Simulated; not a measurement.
**(BaO)1(KF)2 [001] superlattice, started as rocksalt type: phonon inputs changed**

Which inputs matter for the phonons of (BaO)1(KF)2 [001] superlattice, started as rocksalt type, and which break the run?

Calculated with an electronic-structure code; DFT LDA, scalar-relativistic, plane waves, PAW.

The structure was built from a prototype and need not be the compound's stable phase.

## (1) Set-up

It takes space group I4/mmm (No. 139, tetragonal). Conventional cell: a = 3.728 Å, b = 3.728 Å, c = 15.904 Å, α = 90.00°, β = 90.00°, γ = 90.00°. Nearest to Ba lie 4 O at 2.64 Å and 2 F at 2.67 Å. Nearest to F lie 5 K at 2.59 to 2.64 Å and 1 Ba at 2.67 Å. K has 5 F at 2.59 to 2.64 Å and 1 O at 2.69 Å nearest. Nearest to O lie 4 Ba at 2.64 Å and 2 K at 2.69 Å. Farther neighbours and most contacts between anions are not listed.

## (2) Linear response at the zone centre

The cell comes from relaxations at this level that are not shown. The zone centre is the only wavevector solved here; it holds the modes that light can see, as far as symmetry allows. The response to a homogeneous field gives the Born charges and the dielectric tensor, and its change with displacement the Raman tensors.

input.yaml

```yaml
crystal:
  lattice:
    - [2.6362841363, 2.6362841363, 0.0]
    - [-2.6362841363, 2.6362841363, 0.0]
    - [2.6362841363, 0.0, 7.9520778855]
  atoms:
    - { symbol: Ba, position: [0.0, 0.0, 0.0] }
    - { symbol: F, position: [0.832047166, 0.167952834, 0.3359056679] }
    - { symbol: F, position: [0.167952834, 0.832047166, 0.6640943321] }
    - { symbol: K, position: [0.3309566735, 0.6690433265, 0.338086653] }
    - { symbol: K, position: [0.6690433265, 0.3309566735, 0.661913347] }
    - { symbol: O, position: [0.5, 0.5, 0.0] }
kpoints:
  mp_grid: { grid: [8, 8, 8] }
hamiltonian:
  xc: lda
scf:
  occupations: { method: fixed }
output:
  eigenvalues: true
phonons:
  method: dfpt
  dielectric: true
  rigid_motions: translations
  raman: true
```

Command:

```sh
dft run input.yaml --threads 8 --pin off --max-ram 14336MiB --backend cpu --events-out ev --progress --plain --runs-dir out
```

Numbers of over 12 decimals in the logs are rounded to 6 here.

Output:

```text
Warning: crystal.symmetry: narrowed to the stabiliser of the run's FFT grids — unitary ops 16 → 4. A phonons.method: dfpt run fills in the rows of the dynamical matrix that it does not solve by its symmetry operations, which is exact only for operations that map its FFT grids onto themselves: filled in by any other, the frequencies could depend on the order in which like atoms are typed, or, by more than the grids' own error, on where the crystal sits among the grids' points. Excluded: 12 operations. The run can therefore solve more perturbations, solve them on more k-points, or both, and cost more. [rest of the remark cut]
Engine: dft, x86_64-unknown-linux-gnu
Pseudopotentials: kind: paw
Pseudopotential: Ba, paw, valence charge 10, recommended cutoff 420 eV (normal), Ba.paw
Pseudopotential: F, paw, valence charge 7, recommended cutoff 420 eV (normal), F.paw
Pseudopotential: K, paw, valence charge 9, recommended cutoff 420 eV (normal), K.paw
Pseudopotential: O, paw, valence charge 6, recommended cutoff 420 eV (normal), O.paw
Functional definition: SPW92
  exchange = slater_x
  correlation = pw_c
Crystal: 6 atoms, lattice volume = 110.534 Å³
Basis set: ecut = 420 eV, 2159 PW (Γ), exchange–correlation on 50×50×120 points (8 copies of the dense FFT grid, shifted against one another)
Bands: 30, of which v1, the nominal top of the filled ones, is band 24 counted from 1 (23 counted from 0)
Symmetry: 16 space group operations
k-points: 260 of 512 (irreducible under 1 space group operation, time reversal used)
Non-local potential: Ba, projectors of the file, l = 0: 3, l = 1: 2, l = 2: 2, l = 3: 2
Non-local potential: F, projectors of the file, l = 0: 2, l = 1: 2, l = 2: 1
Non-local potential: K, projectors of the file, l = 0: 3, l = 1: 2, l = 2: 2
Non-local potential: O, projectors of the file, l = 0: 2, l = 1: 2, l = 2: 1
PAW form: soft (Blöchl's): semilocal exchange-correlation on the pseudo side does not see the compensation charge
PAW frozen core: Ba, regenerated for the run's functional, and the local potential with it (the file was generated under x = pbe(κ = 0.804, μ = 0.219515), c = pbe(β = 0.066725))
PAW frozen core: F, regenerated for the run's functional, and the local potential with it (the file was generated under x = pbe(κ = 0.804, μ = 0.219515), c = pbe(β = 0.066725))
PAW frozen core: K, regenerated for the run's functional, and the local potential with it (the file was generated under x = pbe(κ = 0.804, μ = 0.219515), c = pbe(β = 0.066725))
PAW frozen core: O, regenerated for the run's functional, and the local potential with it (the file was generated under x = pbe(κ = 0.804, μ = 0.219515), c = pbe(β = 0.066725))
PAW one-centre angular grid: Ba, 194 points (default); XC on 64 Gauss nodes
PAW one-centre angular grid: F, 110 points (default); XC on 64 Gauss nodes
PAW one-centre angular grid: K, 110 points (default); XC on 64 Gauss nodes
PAW one-centre angular grid: O, 110 points (default); XC on 64 Gauss nodes
Initial density: superposition of atomic densities (neutral atoms: chi_scale 0, normalization atom), corrected by the library's trained network
Initial wavefunctions: pseudopotential atomic-orbital guess
Functional: x = slater, c = lda
SCF iter   1: F=—  HF=-10923.051806 eV  |F-HF|=—  |Δ(HF+E_count)|=         —  Δρ=1.65e-2  dr2=2.56e-1  ethr=1.77e-3  ⟨swp⟩=4.9  Hψ=32527  notcnv=0  defer=930
preconditioner: auto → Resta (q_TF=auto, 2.374 Å⁻¹)  ε∞=3.5  [insulator: Δε(μ)=2.159 eV  Ē_g=14.497 eV  n_scr=22 (ndim 8)  ℏωp=22.9 eV  f_vac=0.056  ε∞_Penn≈3.5]
SCF iter   2: F=—  HF=-10922.993907 eV  |F-HF|=—  |Δ(HF+E_count)|=   5.79e-2  Δρ=7.24e-3  dr2=2.99e-2  ethr=5.32e-4  ⟨swp⟩=2.1  Hψ=15955  notcnv=0  defer=1015
SCF iter   3: F=—  HF=-10922.986793 eV  |F-HF|=—  |Δ(HF+E_count)|=   7.11e-3  Δρ=2.43e-3  dr2=4.45e-3  ethr=6.23e-5  ⟨swp⟩=2.1  Hψ=12911  notcnv=0  defer=1040
SCF iter   4: F=—  HF=-10922.985823 eV  |F-HF|=—  |Δ(HF+E_count)|=   9.70e-4  Δρ=1.33e-3  dr2=1.72e-3  ethr=9.26e-6  ⟨swp⟩=2.8  Hψ=13157  notcnv=0  defer=1040
SCF iter   5: F=—  HF=-10922.985428 eV  |F-HF|=—  |Δ(HF+E_count)|=   3.95e-4  Δρ=2.20e-4  dr2=5.73e-5  ethr=3.59e-6  ⟨swp⟩=2.0  Hψ=11483  notcnv=0  defer=1039
SCF iter   6: F=—  HF=-10922.985436 eV  |F-HF|=—  |Δ(HF+E_count)|=   7.93e-6  Δρ=4.34e-5  dr2=1.93e-6  ethr=1.19e-7  ⟨swp⟩=3.0  Hψ=13245  notcnv=0  defer=592
SCF iter   7: F=—  HF=-10922.985436 eV  |F-HF|=—  |Δ(HF+E_count)|=   1.79e-7  Δρ=6.53e-6  dr2=6.48e-8  ethr=4.03e-9  ⟨swp⟩=2.8  Hψ=12567  notcnv=0  defer=379
SCF iter   8: F=—  HF=-10922.985436 eV  |F-HF|=—  |Δ(HF+E_count)|=  1.46e-11  Δρ=1.60e-6  dr2=3.78e-9  ethr=1.35e-10  ⟨swp⟩=2.0  Hψ=12049  notcnv=0  defer=379
SCF iter   9: F=—  HF=-10922.985436 eV  |F-HF|=—  |Δ(HF+E_count)|=  5.46e-11  Δρ=3.38e-7  dr2=2.32e-10  ethr=7.87e-12  ⟨swp⟩=2.1  Hψ=11558  notcnv=0  defer=379
SCF iter  10: F=-10922.985436 eV  HF=-10922.985436 eV  |F-HF|=1.82e-12  |Δ(HF+E_count)|=  2.91e-11  Δρ=6.48e-8  dr2=5.18e-12  ethr=1.00e-12  ⟨swp⟩=12.9  Hψ=52737  notcnv=0
SCF 1 converged in 10 iterations: F = -10922.985436 eV  dr2 = 5.18e-12
  greatest PAW one-centre occupation: 0.985 electrons in one spin orbital (limit 2), on the K atom at site 4 (counted from 0), in its partial waves of l = 0
NSCF: frozen V_eff on 3 k-points
DFPT response loops at Γ: preconditioner auto → Resta (q_TF=auto, 2.374 Å⁻¹)  ε∞=5.1 (no band partly filled); β = 1.00, the filter's whole step (`scf.mixing.beta` (0.50) is not read by the response loops at its default; to damp them type it under 1.00, their step now; it binds the ground state too); Broyden in place of MSR1
── the response to a field inside a basis, on 8×8×8 k-points: an SCF that follows is theirs, and a resumed run solves both again ──
Bands: 25, of which v1, the nominal top of the filled ones, is band 24 counted from 1 (23 counted from 0)
k-points: 144 of 512 (irreducible under 4 space group operations)
Initial density: handed on by an earlier stage of this run
Initial wavefunctions: pseudopotential atomic-orbital guess (no wavefunctions were taken with the density)
Eigensolver: Dense (144 Hₖ)
SCF iter   1: F=—  HF=-10922.968716 eV  |F-HF|=—  |Δ(HF+E_count)|=         —  Δρ=5.34e-4  dr2=7.47e-5  ethr=1.00e-1
preconditioner: auto → Resta (q_TF=auto, 2.374 Å⁻¹)  ε∞=3.9  [insulator: Δε(μ)=2.500 eV  Ē_g=13.364 eV  n_scr=22 (ndim 8)  ℏωp=22.9 eV  f_vac=0.044  ε∞_Penn≈3.9]
SCF iter   2: F=—  HF=-10922.968689 eV  |F-HF|=—  |Δ(HF+E_count)|=   2.67e-5  Δρ=1.83e-4  dr2=2.53e-5  ethr=1.56e-7
SCF iter   3: F=—  HF=-10922.968684 eV  |F-HF|=—  |Δ(HF+E_count)|=   5.37e-6  Δρ=1.06e-4  dr2=3.49e-6  ethr=5.28e-8
[...]
E sigma→0 (E₀):  -10922.985436 eV
Fermi energy:    7.000611 eV
--- Per-component energies (eV) ---
  E_band       = -239.849265
  E_kinetic    = 1266.895861
  E_local      = -2690.039163  (includes V_loc(G=0)·N_el)
  E_nonlocal   = 292.612229
  E_hartree    = 962.434222
  E_xc         = -666.145760
  E_vxc        = -764.345652  (∫ρ·V_xc dr)
  E_paw        = -7064.733467  (= ΣΔE_a)
  E_vpaw       = -269.847454  (= ΣTr[D̂ρ^β])
  E_aug_tail   = 0.006481  (compensation charges beyond the density's cutoff)
  E_ewald      = -3025.136779
  E_core_change = 1.120940  (= ΣΔE_core)
  E_smearing   = -0.000000  (= −TS)
  E_closure    = 0.000000  (closes the sum)
  Σ components = -10922.985436   (vs F -10922.985436, Δ=0.00e0)
--- Band table (eV; the first three rows and the last of 260) ---
  k-point 0: bands = [... 20 lower, 2.7815, 5.8842, 6.5412, 6.5412, 9.3090, 9.4569, 11.1674, 12.2821, ... 2 higher]
  k-point 1: bands = [... 20 lower, 2.7609, 5.8802, 6.5411, 6.5411, 9.3965, 9.4457, 11.2253, 11.9790, ... 2 higher]
  k-point 2: bands = [... 20 lower, 2.7058, 5.8745, 6.5410, 6.5410, 9.4201, 9.6365, 11.3856, 11.5091, ... 2 higher]
  k-point 259: bands = [... 20 lower, 2.7574, 5.8572, 6.9977, 7.0006, 9.7376, 10.1478, 11.7287, 12.9607, ... 2 higher]
--- Phonons (Γ-DFPT): 12 representative perturbations + reference, on 260 of 512 k-points (Σ response iterations 41) ---
  ASR residual: 3.600e-5 → 0.000e0 eV/Å²; symmetrization residual: 9.217e-6 eV/Å²
  The last average, over the group as it would stand without the narrowing to the FFT grids, took up to 6.280e-6 eV/Å² of the zone centre's force constants
  ASR residual per site (eV/Å²): 3.60e-5 1.91e-5 1.91e-5 2.86e-5 2.86e-5 1.89e-5
  Γ frequencies (cm⁻¹): 0.00 0.00 0.00 73.60 73.60 81.32 81.32 155.82 165.14 165.14 182.87 183.29 183.29 183.55 187.82 187.82 239.63 266.69
  ε∞ (high-frequency dielectric tensor):
        2.939498     0.000000     0.000000
        0.000000     2.939498     0.000000
        0.000000     0.000000     2.527847
  ε⁰ (static dielectric tensor: ions relaxed, cell fixed):
       16.586039    -0.000000     0.000000
       -0.000000    16.586039     0.000000
        0.000000     0.000000     8.676947
  ε⁰ − ε∞ (ionic part):
       13.646542    -0.000000     0.000000
       -0.000000    13.646542     0.000000
        0.000000     0.000000     6.149100
  softest optical mode at Γ: 73.60 cm⁻¹; the repairs (sum rule, projections) moved no ω² at Γ by more than (2.27 cm⁻¹)²
  Born effective charges Z* (e; rows j = field, columns β = displacement):
    site 0:
         2.97000    0.00000    0.00000
        -0.00000    2.97000    0.00000
         0.00000    0.00000    1.89934
    site 1:
        -1.09838    0.00000    0.00000
        -0.00000   -1.09838    0.00000
        -0.00000    0.00000   -1.47687
    site 2:
        -1.09838    0.00000   -0.00000
         0.00000   -1.09838   -0.00000
         0.00000    0.00000   -1.47687
    site 3:
         1.13819    0.00000   -0.00000
        -0.00000    1.13819    0.00000
         0.00000    0.00000    1.27155
    site 4:
         1.13819   -0.00000    0.00000
        -0.00000    1.13819    0.00000
        -0.00000    0.00000    1.27155
    site 5:
        -3.04961   -0.00000    0.00000
         0.00000   -3.04961    0.00000
         0.00000    0.00000   -1.48869
  Z* charge neutrality: 4.271e-3 e pre-enforcement
  solved inside a basis spanned on kpoints, on 8×8×8 k-points: ε∞ is read to err by 8.2e-3, Z* by 1.2e-2 e (field_mesh: kpoints solves on kpoints); Z* is corrected for what the basis lacks
  Raman tensors (in the event stream and the table raman_tensors.tsv): an entry may err by 2.4e-2 Å², one of the second-order susceptibility by 2.5e-19 pm/V (basis, points and sum rule); their sum over the sites missed zero by 2.220e-16 Å² ahead of its enforcement
  optical modes at Γ without the LO–TO term, one row a degenerate level:
      ω (cm⁻¹)  modes    IR ((D/Å)²/amu)  static Raman (Å⁴/amu)  depolarisation
         73.60      2             0.1034                 0.0000               —
         81.32      2             0.0000                 0.0090           0.750
        155.82      1             0.0073                 0.0000               —
        165.14      2            35.6846                 0.0000               —
        182.87      1             0.0000                 1.5173           0.004
        183.29      2             2.9156                 0.0000               —
        183.55      1            10.3378                 0.0000               —
        187.82      2             0.0000                 0.1199           0.750
        239.63      1             0.6622                 0.0000               —
        266.69      1             0.0000                 0.9553           0.750
  optical modes at Γ + LO–TO along q̂ = [1.0000, 0.0000, 0.0000]:
      ω (cm⁻¹)  modes    IR ((D/Å)²/amu)  static Raman (Å⁴/amu)  depolarisation
         73.60      1             0.0517                 0.0000               —
         73.94      1             0.0011                 0.0000               —
         81.32      2             0.0000                 0.0090           0.750
        155.82      1             0.0073                 0.0000               —
        165.14      1            17.8423                 0.0000               —
        181.92      1             0.0037                 0.0000               —
        182.87      1             0.0000                 1.5173           0.004
        183.29      1             1.4578                 0.0000               —
        183.55      1            10.3378                 0.0000               —
        187.82      2             0.0000                 0.1199           0.750
        239.63      1             0.6622                 0.0000               —
        266.69      1             0.0000                 0.9553           0.750
        393.38      1            19.3470                 0.0000               —
  optical modes at Γ + LO–TO along q̂ = [0.0000, 1.0000, 0.0000]:
      ω (cm⁻¹)  modes    IR ((D/Å)²/amu)  static Raman (Å⁴/amu)  depolarisation
         73.60      1             0.0517                 0.0000               —
         73.94      1             0.0011                 0.0000               —
         81.32      2             0.0000                 0.0090           0.750
        155.82      1             0.0073                 0.0000               —
        165.14      1            17.8423                 0.0000               —
        181.92      1             0.0037                 0.0000               —
        182.87      1             0.0000                 1.5173           0.004
        183.29      1             1.4578                 0.0000               —
        183.55      1            10.3378                 0.0000               —
        187.82      2             0.0000                 0.1199           0.750
        239.63      1             0.6622                 0.0000               —
        266.69      1             0.0000                 0.9553           0.750
        393.38      1            19.3470                 0.0000               —
  optical modes at Γ + LO–TO along q̂ = [0.0000, 0.0000, 1.0000]:
      ω (cm⁻¹)  modes    IR ((D/Å)²/amu)  static Raman (Å⁴/amu)  depolarisation
         73.60      2             0.1034                 0.0000               —
         81.32      2             0.0000                 0.0090           0.750
        155.84      1             0.0001                 0.0000               —
        165.14      2            35.6846                 0.0000               —
        182.87      1             0.0000                 1.5173           0.004
        183.29      2             2.9156                 0.0000               —
        187.82      2             0.0000                 0.1199           0.750
        235.57      1             0.0859                 0.0000               —
        266.69      1             0.0000                 0.9553           0.750
        345.88      1            10.9213                 0.0000               —
[key lines of the parts left out:]
SCF converged after 10 iterations
Free energy (F): -10922.985436 eV
```

Wall time 3.5 min (8 threads of AMD EPYC 9R45, shared host); peak memory 4.1 GiB.

This step gave:

```yaml
gap_on_the_k_mesh: 2.308 eV
volume_per_atom: 18.42 Å³
sum_rule_residual_before_enforcement: 3.60e-5 eV/Å²
miss_of_the_charge_sum_rule: 0.004271 e
estimated_error_of_the_dielectric_tensor: 0.008163
estimated_error_of_the_born_charges: 0.01186 e
point_group: 4/mmm
highest_optical_mode_at_the_zone_centre_no_lo_to_term: 266.7 cm⁻¹
lowest_optical_zone_centre_mode: 73.6 cm⁻¹
mean_high_frequency_dielectric_constant: 2.802
largest_born_charge_third_of_the_trace: 2.613 e
mean_static_dielectric_constant: 13.95
top_of_the_zone_centre_spectrum_with_the_field: 393.4 cm⁻¹
```

Without the LO-TO term. Patterns of degenerate modes are one choice out of their space. Modes at Γ, with each element's share of the kinetic energy:

```
mode  frequency (cm⁻¹)  symmetry  Ba %  F %  K %  O %
   1               0.0  acoustic    51   14   29    6
   2               0.0  acoustic    51   14   29    6
   3               0.0  acoustic    51   14   29    6
   4              73.6        Eu    41   19   38    2
   5              73.6        Eu    41   19   38    2
   6              81.3        Eg     0   33   67    0
   7              81.3        Eg     0   33   67    0
   8             155.8       A2u    42    9   48    1
   9             165.1        Eu     7    2    3   87
  10             165.1        Eu     7    2    3   87
  11             182.9       A1g     0    5   95    0
  12             183.3        Eu     0   65   31    4
  13             183.3        Eu     0   65   31    4
  14             183.6       A2u     6   28   14   52
  15             187.8        Eg     0   67   33    0
  16             187.8        Eg     0   67   33    0
  17             239.6       A2u     1   49    9   41
  18             266.7       A1g     0   95    5    0
```

Displacements in mode 5 (73.6 cm⁻¹), the largest set to 1:
```
Ba1  0.07  0.78  0.00
F2  -0.09 -1.00  0.00
F3  -0.09 -1.00  0.00
K4  -0.08 -0.98  0.00
K5  -0.08 -0.98  0.00
O6   0.04  0.52  0.00
```

Displacements in mode 18 (266.7 cm⁻¹), the largest set to 1:
```
Ba1  0.00  0.00  0.00
F2   0.00  0.00  1.00
F3   0.00  0.00 -1.00
K4   0.00  0.00 -0.15
K5   0.00  0.00  0.15
O6   0.00  0.00  0.00
```

Before it was imposed, the acoustic sum rule was missed by 3.6e-5 eV/Å² and the charge sum rule by 0.0043 e. Small misses are needed for a sound result but don't prove that mesh and cutoff are converged. The lowest optical mode is real, 73.6 cm⁻¹.

## (3) Test: Raman by displacements

The change under test: Raman by displacements. Against the base run the input also has a cap on SCF iterations.

input.yaml: that of step 2 with these lines changed.

```diff
@@ -18,2 +18,3 @@
   occupations: { method: fixed }
+  max_iter: 90
 output:
@@ -21,5 +22,6 @@
 phonons:
-  method: dfpt
+  method: fd
   dielectric: true
   rigid_motions: translations
+  supercell: [1, 1, 1]
   raman: true
```

Output:

```text
Error: invalid value for `phonons.raman`: set with method: fd — Raman tensors are formed of the response to a field inside a basis, which finite displacements do not solve; remove raman or use method: dfpt
```

It took 0.02 s on 8 threads; peak memory 0.042 GiB.

The input was rejected at the start.

The program's message: “Error: invalid value for `phonons.raman`: set with method: fd — Raman tensors are formed of the response to a field inside a basis, which finite displacements do not solve; remove raman or use method: …”

The fault put into the input: Raman tensors asked of finite displacements.

[end of part 1 of 2]

[Logs are printed without paths, hosts, clocks, repeated set-up lines and the standing remarks that a program may print on its own settings, such as how far it seeks lower states.]

[Hosts, paths, dates, database ids (printed as entryN), source tags and the programs' standing remarks are cut or masked in the printed files.]
